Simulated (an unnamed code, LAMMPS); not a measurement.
# Hybrid functionals on glassy 29BaO-71TiO2 (mol %) (65 atoms), part 3 of 3

Wanted: a ladder of functionals for glassy 29BaO-71TiO2 (mol %) (65 atoms) at one geometry.

unnamed code; Kohn-Sham DFT, PBE, PAW (set soft_2), plane waves.

The cell: 7 Ba, 17 Ti and 41 O. The quench rate of 10 K/ps is many orders above laboratory rates. The starting topology of bonds comes from the classical model. Sampling is at Γ alone, for a cell whose shortest periodic width is 10 Å. No spin–orbit coupling is included.

So far. Step 6 (Functional LDA): Forces differ from the reference by 162 meV/Å r.m.s., 25 % of their size; the pressure by -8.7 GPa and the gap by -0.064 eV. Step 7 (Functional PBE0): Forces differ from the reference by 161 meV/Å r.m.s., 24 % of their size; the pressure by -4.7 GPa and the gap by +2.3 eV. It took 4.5 min and 26 cycles; the reference's time can't be set against it, since the two runs asked for unlike analyses.

### 8. Functional PBEsol

PBEsol restores the gradient expansion of exchange for slowly varying densities and usually gives shorter bonds in solids than PBE.

This step: Kohn-Sham DFT, PBEsol, PAW (set soft_2), plane waves (unnamed code).

Contents of input.yaml:

```yaml
crystal:
  lattice:
    - [9.83355, 0.0, 0.0]
    - [0.0, 9.83355, 0.0]
    - [0.0, 0.0, 9.83355]
  atoms:
    [... the 65 atom lines of step 3 ...]
kpoints:
  mp_grid: { grid: [1, 1, 1] }
hamiltonian:
  xc: pbesol
scf:
  occupations: { method: fixed }
output:
  forces: true
  stress: true
  populations: true
  dos:
    method: { smearing: { sigma: 0.08 } }
    de: 0.1
    projected: { site_lists: { Ba: [Ba], O: [O], Ti: [Ti] } }
  eigenvalues: true
```

The run is started by

```bash
$ dft run input.yaml --threads 4 --pin off --max-ram 8192MiB --backend cpu --events-out ev --progress --plain --runs-dir out
```

Numbers of over 12 decimals in the logs are rounded to 6 here.

The log of the run:

```text
[...]
Crystal: 65 atoms, lattice volume = 950.892 Å³
Basis set: ecut = 420 eV, 18805 PW (Γ), exchange–correlation on 144×144×144 points (8 copies of the dense FFT grid, shifted against one another)
Bands: 325, of which v1, the nominal top of the filled ones, is band 260 counted from 1 (259 counted from 0)
Symmetry: 1 space group operations
[...]
k-points: 1
[...]
SCF iter   1: F=—  HF=-106180.363287 eV  |F-HF|=—  |Δ(HF+E_count)|=         —  Δρ=1.45e-2  dr2=1.75e0  ethr=1.77e-3  ⟨swp⟩=5.0  Hψ=1140  notcnv=0  defer=62
[...]
SCF iter  11: F=—  HF=-106179.976300 eV  |F-HF|=—  |Δ(HF+E_count)|=   6.38e-7  Δρ=7.18e-6  dr2=5.80e-7  ethr=2.52e-10  ⟨swp⟩=2.0  Hψ=469  notcnv=0  defer=57
SCF iter  12: F=-106179.976300 eV  HF=-106179.976300 eV  |F-HF|=1.33e-8  |Δ(HF+E_count)|=   2.89e-8  Δρ=2.52e-6  dr2=7.12e-8  ethr=1.92e-11  ⟨swp⟩=13.0  Hψ=1972  notcnv=0
SCF 1 converged in 12 iterations: F = -106179.976300 eV  dr2 = 7.12e-8
[...]
SCF converged after 12 iterations
Free energy (F): -106179.976300 eV
[...]
Internal energy: -106179.976300 eV  (E = F + TS)
E sigma→0 (E₀):  -106179.976300 eV
Fermi energy:    6.852840 eV
[...]
Σ components = -106179.976300   (vs F -106179.976300, Δ=0.00e0)
--- Forces (eV/Å), atoms counted from 1 ---
  atom   1  Ba    -0.16130516     0.10040936     0.09315328
  atom   2  Ba    -0.21461084    -0.38499878    -0.06432720
  atom   3  Ba    -0.75558597    -0.41366307    -0.21364938
  atom   4  Ba    -0.03554538    -0.75066389     1.55283375
[...]
atom  65  O     -0.25452154    -0.03119749     0.12219111
  max |Σ_I F_I| component: 7.73e-5 eV/Å
--- Stress (GPa, compression-positive) ---
       -2.316912       1.203562      -1.604039
        1.203562      -0.599106      -1.922228
       -1.604040      -1.922228      -1.074558
  P = ⅓ Tr σ = -1.3302 GPa (-13.302 kbar)
--- Band table (eV) ---
[...]
--- Löwdin populations: 65 sites ---
  site symbol       q [e]
     0     Ba      8.2297
     1     Ba      8.2366
     2     Ba      8.2143
[...]
64      O      6.8272
  spilling = 0.006468 (of n_electrons = 520.000000)
```

Wall time 15 s (4 threads of Arm Neoverse V1, shared host); peak memory 1.3 GiB; 58 s of CPU time.

Forces differ from the reference by 78 meV/Å r.m.s., 12 % of their size; the pressure by -4.6 GPa and the gap by -0.018 eV.

### 9. Functional B3LYP

B3LYP mixes in a fifth of exact exchange at all ranges, with LYP correlation.

This step: Kohn-Sham DFT, B3LYP, PAW (set soft_2), plane waves (unnamed code).

input.yaml, as its differences from that of step 8:

```diff
@@ -10,3 +10,3 @@
 hamiltonian:
-  xc: pbesol
+  xc: b3lyp
 scf:
```

The log of the run:

```text
[...]
Crystal: 65 atoms, lattice volume = 950.892 Å³
Basis set: ecut = 420 eV, 18805 PW (Γ), exchange–correlation on 144×144×144 points (8 copies of the dense FFT grid, shifted against one another)
Bands: 325, of which v1, the nominal top of the filled ones, is band 260 counted from 1 (259 counted from 0)
Symmetry: 1 space group operations
[...]
k-points: 1
[...]
SCF iter   1: F=—  HF=-107759.848502 eV  |F-HF|=—  |Δ(HF+E_count)|=         —  Δρ=1.66e-2  dr2=1.92e0  ethr=1.77e-3  ⟨swp⟩=12.0  Hψ=1697  notcnv=0
[...]
SCF iter   3: F=—  HF=-107759.499090 eV  |F-HF|=—  |Δ(HF+E_count)|=   6.34e-1  Δρ=3.05e-3  dr2=7.43e-2  ethr=1.91e-5  ⟨swp⟩=4.0  Hψ=1716  notcnv=0
eigensolver tolerance schedule: the retry pair's looser diagonalisation over-reported the residual by 0.34 of it (diagonalisation noise at 0.37 of the residual, at the tolerance the schedule requests for it); recorded, not acted on — ethr = c·dr2/N_el stays at c = 1.0e-1
SCF iter   4: F=—  HF=-107759.488799 eV  |F-HF|=—  |Δ(HF+E_count)|=   1.03e-2  Δρ=1.37e-3  dr2=1.23e-2  ethr=1.43e-5  ⟨swp⟩=3.0  Hψ=759  notcnv=0
[...]
SCF iter   6: F=-107759.489153 eV  HF=-107759.489295 eV  |F-HF|=1.42e-4  |Δ(HF+E_count)|=   4.18e-4  Δρ=3.21e-4  dr2=5.89e-4  ethr=1.31e-6  ⟨swp⟩=3.0  Hψ=763  notcnv=0
SCF 1 stopped early in 6 iterations: F = -107759.489153 eV  dr2 = 5.89e-4
[...]
Frozen-core exchange: fock
SCF iter   1: F=—  HF=-107793.500611 eV  |F-HF|=—  |Δ(HF+E_count)|=         —  Δρ=2.31e-2  dr2=7.35e0  ethr=1.13e-6  ⟨swp⟩=12.0  Hψ=2106  notcnv=0
[...]
SCF iter   9: F=—  HF=-107791.939611 eV  |F-HF|=—  |Δ(HF+E_count)|=   6.58e-4  Δρ=1.79e-4  dr2=4.52e-4  ethr=4.32e-9  ⟨swp⟩=6.0  Hψ=1298  notcnv=0
SCF iter  10: F=-107791.939513 eV  HF=-107791.939515 eV  |F-HF|=2.10e-6  |Δ(HF+E_count)|=   9.62e-5  Δρ=3.48e-5  dr2=1.43e-5  ethr=4.32e-9  ⟨swp⟩=5.0  Hψ=1218  notcnv=0
SCF 2 stopped early in 10 iterations: F = -107791.939513 eV  dr2 = 1.43e-5
[...]
hybrid outer 1: dexx = +3.151e-1 eV, tail = 3.11e-4 eV
Frozen-core exchange: fock
SCF iter   1: F=—  HF=-107791.935208 eV  |F-HF|=—  |Δ(HF+E_count)|=         —  Δρ=5.34e-5  dr2=2.22e-5  ethr=2.99e-7  ⟨swp⟩=5.0  Hψ=844  notcnv=0
[...]
SCF iter   7: F=—  HF=-107791.935215 eV  |F-HF|=—  |Δ(HF+E_count)|=   2.17e-8  Δρ=1.12e-6  dr2=1.40e-8  ethr=5.09e-12 (applied; sched 2.92e-12)  ⟨swp⟩=4.0  Hψ=964  notcnv=0
SCF iter   8: F=-107791.935215 eV  HF=-107791.935215 eV  |F-HF|=4.22e-10  |Δ(HF+E_count)|=   2.68e-9  Δρ=4.85e-7  dr2=2.61e-9  ethr=4.70e-12 (applied; sched 2.35e-12)  ⟨swp⟩=3.0  Hψ=716  notcnv=0
SCF 3 converged in 8 iterations: F = -107791.935215 eV  dr2 = 2.61e-9
[...]
Free energy (F): -107791.935215 eV
Frozen-core exchange: fock
[...]
Internal energy: -107791.935215 eV  (E = F + TS)
E sigma→0 (E₀):  -107791.935215 eV
Fermi energy:    5.982342 eV
[...]
Σ components = -107791.935215   (vs F -107791.935215, Δ=1.46e-11)
--- Forces (eV/Å), atoms counted from 1 ---
  atom   1  Ba    -0.23313559     0.07526467     0.04536164
  atom   2  Ba    -0.16149935    -0.39227288    -0.00532315
  atom   3  Ba    -0.54627888    -0.32264142    -0.19342359
  atom   4  Ba    -0.15992183    -0.72180170     1.56282336
[...]
atom  65  O     -0.23854898    -0.06681157     0.10409521
  max |Σ_I F_I| component: 2.35e-4 eV/Å
--- Stress (GPa, compression-positive) ---
        1.221555       1.381087      -1.640762
        1.381086       2.901028      -2.140057
       -1.640762      -2.140057       2.379487
  P = ⅓ Tr σ = 2.1674 GPa (21.674 kbar)
--- Band table (eV) ---
[...]
--- Löwdin populations: 65 sites ---
  site symbol       q [e]
     0     Ba      8.2136
     1     Ba      8.2215
     2     Ba      8.1943
[...]
64      O      6.9178
  spilling = 0.006009 (of n_electrons = 520.000000)
```

Elapsed: 4 min, on 4 threads; peak memory 2.8 GiB; 15 min of CPU time.

Forces differ from the reference by 107 meV/Å r.m.s., 16 % of their size; the pressure by -1.1 GPa and the gap by +1.8 eV. It took 4 min and 24 cycles; the reference's time can't be set against it, since the two runs asked for unlike analyses.

### 10. Another try, on a changed input

The input is spoilt on purpose; the run shows how that looks.

This step: Kohn-Sham DFT, PBE, PAW (set soft_2), plane waves (unnamed code).

input.yaml, the sections that differ from step 9:

```yaml
hamiltonian:
  xc: pbe
scf:
  occupations: { method: fixed }
  max_iter: 50
output:
  forces: true
basis:
  ecutwfc: "40 Ry/bohr"
# crystal, kpoints: as in step 9
```

The log of the run:

```text
Error: YAML parse error: error: line 82 column 12: unknown unit factor `Ry/bohr`
  --> <input>:82:12
   |
80 |   forces: true
81 | basis:
82 |   ecutwfc: "40 Ry/bohr"
   |            ^ unknown unit factor `Ry/bohr`
```

Elapsed: 0.03 s, on 4 threads; peak memory 0.022 GiB.

The run ended with an error.

The program's message: “Error: YAML parse error: error: line 82 column 12: unknown unit factor `Ry/bohr`”

The fault in the input: a cutoff in the wrong unit (basis.ecutwfc = "40 Ry/bohr"). The fix is to take out basis.ecutwfc.

### 11. Cost against change

Differences are against the plane-wave reference (Kohn-Sham DFT, PBE, PAW (set soft_2), plane waves), whose r.m.s. force component is 0.658 eV/Å. Times are for 4 threads of Arm Neoverse V1, shared host. The reference's time includes grids, which some other runs skip.

```csv
run,"Δ force, r.m.s. (meV/Å)",share of r.m.s. force (%),Δ pressure (GPa),Δ gap (eV),cycles,time,host memory (GiB)
reference,-,-,-,-,11,17 s,1.3
functional HSE06,159,24.2,-4.58,1.53,27,4.7 min,2.7
functional r2SCAN (500 eV),61.7,9.38,-3.11,0.345,12,38 s,2.4
functional LDA,162,24.6,-8.67,-0.0641,12,15 s,1.2
functional PBE0,161,24.5,-4.68,2.30,26,4.5 min,2.7
functional PBEsol,77.7,11.8,-4.56,-0.0182,12,15 s,1.3
functional B3LYP,107,16.3,-1.06,1.80,24,4 min,2.8
```

### 12. What the reference run shows

With the settings judged, the reference run is read for its physics.

Length of the force by element:

```csv
element,coordination,atoms,mean length of the force (eV/Å),spread,least,most
Ba,all,7,0.710,0.491,0.235,1.68
O,all,41,1.02,0.43,0.315,2.19
Ti,all,17,1.22,0.449,0.572,1.99
```

Löwdin charges by element (they lack the spilled electrons, 0.050 e an atom on average):

```csv
element,coordination,atoms,mean charge (e),spread,least,most
Ba,all,7,1.78,0.0087,1.77,1.79
O,all,41,-0.747,0.0728,-0.999,-0.654
Ti,all,17,1.26,0.0296,1.19,1.30
```

Density of states as counts of states in windows of 1 eV (from the Fermi level), total and the larger projections:

```csv
from (eV),to (eV),total,O p,Ti d,Ba p
-14,-13,0.0,0.0,0.0,0.0
-13,-12,2.4,0.0,0.0,2.4
-12,-11,17.4,0.4,0.1,16.5
-11,-10,22.2,0.7,0.2,20.8
-10,-5,0.0,0.0,0.0,0.0
-5,-4,22.3,15.3,5.5,0.1
-4,-3,66.8,48.5,14.8,0.4
-3,-2,59.1,47.7,8.4,0.4
-2,-1,49.1,42.8,4.2,0.2
-1,0,46.4,42.5,2.4,0.2
0,1,2.3,2.2,0.1,0.0
1,2,0.0,0.0,0.0,0.0
2,3,13.9,1.1,12.2,0.0
3,4,43.3,5.8,33.8,0.0
4,5,50.2,8.5,32.0,0.0
```

The curve was stored every 0.100 eV, coarse against its broadening of 0.08 eV, so these counts are rough.

With fixed occupations the program's Fermi level is the highest filled level; weight inside the gap is the broadening of levels at its edges.

Between -26 and -14 eV lie 91 more states.

The stored curve holds about 379 of the 520 electrons; the rest, give or take the few that broadening carries across the Fermi level, lie in deeper levels below its range.

The levels nearest the highest filled one (over half full), pooled over k-points and spins:

```csv
level less the highest filled one (eV),occupation
-0.256,2
-0.186,2
-0.161,2
-0.143,2
-0.0531,2
0,2
2.58,0
2.63,0
2.74,0
2.77,0
2.83,0
2.87,0
```

Electrostatic potential energy in the bc plane at fractional x = 0.950, with atoms of Ba and Ti and O within 0.2 Å of it. With pseudopotentials it is smooth inside the atoms' cores, unlike the true potential.

Ten even steps from '0' (-31 eV) to '9' (13 eV), each cell a mean:
```
9876567899988899999999999999
8778889999988889999999999999
8789999999988889999999878899
9999999999984259999999767899
9998777899960017999999988999
9986434689971028999999999999
9874101378998789988889999999
9863000368999999865567899999
9874212478999998520025799999
9987545788999987300003789999
9998888889999987300003789999
9999999999999998520025899999
7999999999999998865567899843
2899999999999999988889999400
3999999988973259999999999500
8999999999950017999999998866
9999999999971027899999988788
9999998899997666789999987778
7999985589998754578989988876
0588886799998754578999999830
0464357899999876789999999820
4631014899999988899999999973
8720003799999999999999999999
9841015899999999999999999999
```
Columns run along b (9.8 Å; values clipped at the 3rd and 97th percentile), rows up along c (9.8 Å). Atoms in or near the plane, at fractional coordinates: Ba at (0.67, 0.57), Ti at (0.15, 0.06), O at (0.47, 0.79), O at (0.47, 0.34), O at (0.98, 0.15), O at (0.96, 0.41).

Valence density in the bc plane at fractional x = 0.950, with atoms of Ba and Ti and O within 0.2 Å of it. It is the smooth field of the valence electrons, not physical close to the nuclei.

Ten steps, logarithmic in the rise over the least value, from '0' (0.0 e/Å³) to '9' (8.9 e/Å³), each cell a mean:
```
3444433332111111100000111112
4553223332112211000012333213
4543212221124432100013454323
3332111111246764100013554322
1112222111368985200012343211
0123454321257874200001221100
0134555531135543111111110000
0135555531112221234432100000
0124555431000012455554200000
0013444310000013554455310000
0001222100000013554455310011
2100111100000002455554211233
5310111100011111234432112467
7420011101123432111110013689
6410001111257764100000013688
4210011111368985210000012456
2100122221357874211122112233
2111235532235554212333212233
5421356642112345422344312356
8632345542101245422333212478
8645654321001234321111112479
7568985210001244321000001357
3369996210001234320000000123
2357875321101222210000000011
```
Columns run along b (9.8 Å), rows up along c (9.8 Å). Atoms in or near the plane, at fractional coordinates: Ba at (0.67, 0.57), Ti at (0.15, 0.06), O at (0.47, 0.79), O at (0.47, 0.34), O at (0.98, 0.15), O at (0.96, 0.41).

Mean Löwdin charges: Ba +1.78, O -0.75, Ti +1.26 e (they miss 0.62 % of the electrons, so they add up to more than the cell's charge). The largest share in the top eV of filled states is O p (93 % of the projected weight), and in the lowest eV of empty states Ti d (86 % of the projected weight).

### 13. Local order

Bonds and neighbours are counted at the geometry of the runs.

Density 4.25 g/cm³, 14.63 Å³ an atom.

g(r), total and by pair (bins of 0.2 Å):

```csv
r (Å),total,O-O,O-Ti,O-Ba,Ti-Ti,Ti-Ba,Ba-Ba
1.70,0.85,0.00,2.58,0.00,0.00,0.00,0.00
1.90,2.77,0.00,8.38,0.00,0.00,0.00,0.00
2.10,0.41,0.00,1.25,0.00,0.00,0.00,0.00
2.30,0.07,0.00,0.21,0.00,0.00,0.00,0.00
2.50,0.22,0.28,0.26,0.20,0.00,0.00,0.00
2.70,1.75,3.54,0.00,2.50,0.00,0.00,0.00
2.90,1.71,2.96,0.13,3.58,0.00,0.00,0.00
3.10,0.71,0.99,0.17,1.67,0.53,0.00,0.00
3.30,0.97,1.00,0.49,1.48,1.91,1.17,1.40
3.50,1.02,0.80,0.62,0.97,3.41,2.33,0.00
3.70,1.03,0.72,0.79,0.76,2.32,3.94,0.00
3.90,0.99,0.50,1.21,0.52,1.02,4.00,1.98
4.10,0.95,0.67,1.51,0.39,0.47,1.88,0.00
4.30,0.95,0.56,1.61,0.43,0.56,1.56,0.82
4.50,1.10,0.82,1.69,0.99,0.77,0.32,1.51
4.70,0.97,0.85,1.28,0.90,0.95,0.44,0.00
```

Bonds by pair of elements; cutoffs follow the first minimum of g(r), held within bounds set by covalent radii, and pairs that aren't listed don't count as bonded:

```csv
pair A-B,cutoff (Å),bonds,mean length (Å),spread (Å),shortest (Å),B about A,A about B
O-Ti,2.64,84,1.92,0.164,1.76,2.05,4.94
O-Ba,3.62,71,3.03,0.259,2.58,1.73,10.1
```

The cutoff for O-Ba falls short of the minimum of g(r), so counts run low and odd coordinations can be artefacts.

How many atoms have how many bonded neighbours:

```csv
element,mean,2,3,4,5,6,7,10,11,12
Ba,10.1,0,0,0,0,0,1,3,2,1
O,3.78,1,12,23,5,0,0,0,0,0
Ti,4.94,0,0,4,10,3,0,0,0,0
```

Rings of the network by King's shortest-path rule, up to 12 atoms, one path for each pair of neighbours; H, halogens, alkali and alkaline-earth atoms are left out, and the last column divides by all other atoms, bonded or not:

```csv
ring size (atoms),rings,per network atom
4,3,0.052
6,6,0.103
8,18,0.31
10,12,0.207
12,24,0.414
```

First main peaks of g(r), for some of the pairs, lie near 2.8 Å (O-O), 1.9 Å (O-Ti), 2.9 Å (O-Ba) and 3.6 Å (Ti-Ti). Rings of 12 atoms are the most common (38 % of those counted); sizes run from 4 to 12, where the search stops.

A closer look about O37, which bears the longest force: 11 atoms, nearest first, numbered in the order of the input, with positions taken from that point.

```csv
atom,x,y,z,distance (Å),bonds,Löwdin charge (e),Fx,Fy,Fz (eV/Å)
O37,0.00,0.00,0.00,0.00,4,-0.74,-0.16,-1.57,1.52
Ti10,0.66,-0.46,-1.56,1.76,4,1.19,0.17,0.73,0.45
Ti14,-0.88,1.65,0.46,1.92,6,1.27,0.07,1.78,-0.70
O45,-1.85,1.37,-1.19,2.58,4,-0.86,-0.26,-0.23,0.10
O46,0.77,1.98,1.61,2.66,3,-0.71,-0.96,-0.43,0.40
O28,0.27,-2.23,-1.51,2.71,4,-0.68,-0.20,0.29,0.13
O53,1.15,2.35,-1.00,2.80,4,-0.86,-0.20,-0.06,-0.44
O54,-2.02,0.95,1.73,2.83,5,-0.74,-0.65,-0.62,0.18
Ba3,0.76,-1.77,2.18,2.91,7,1.79,-0.59,-0.34,-0.19
Ba5,-2.49,-1.45,-0.67,2.96,11,1.78,0.28,0.06,-1.12
O50,2.42,-0.39,-1.70,2.98,3,-0.65,-0.01,-0.18,-1.13
```

The column of bonds counts only the pairs O-Ti within 2.64 Å, O-Ba within 3.62 Å; other neighbours, such as metal atoms beside each other in a compound, aren't counted, and periodic images can show an atom twice.

### 14. Results

| Item | Value |
| --- | --- |
| free energy per atom | -1653.7962 eV/atom |
| pressure | 3.231 GPa |
| r.m.s. force component | 0.6576 eV/Å |
| gap (highest filled to lowest empty level) | 2.585 eV |
| wall time of the 7 DFT runs | 15 min |

In words: In order of size, the gap is 2.52 eV (LDA), 2.57 eV (PBEsol), 2.58 eV (PBE), 2.93 eV (r2SCAN), 4.12 eV (HSE06), 4.39 eV (B3LYP) and 4.89 eV (PBE0). Among the changes of functional, dispersion, potentials or spin set against this reference, functional LDA moves the forces most, by 162 meV/Å r.m.s. (25 %). The gap changes by +1.53 eV with HSE06.

Filled and empty levels are parted by 2.58 eV (at Γ alone); a semilocal functional tends to put such gaps too low. In a disordered cell it changes from sample to sample, and tail or defect levels can set it.

Caveats: The geometry was minimised with a classical potential after classical dynamics and isn't relaxed at this level: its force components are 0.66 eV/Å r.m.s. The pressure of 3.2 GPa belongs to a cell and atoms that aren't relaxed at this level.

[Logs are printed without paths, hosts, clocks, repeated set-up lines and the standing remarks that a program may print on its own settings, such as how far it seeks lower states.]

[Hosts, paths, dates, database ids (printed as entryN), source tags and the programs' standing remarks are cut or masked in the printed files.]
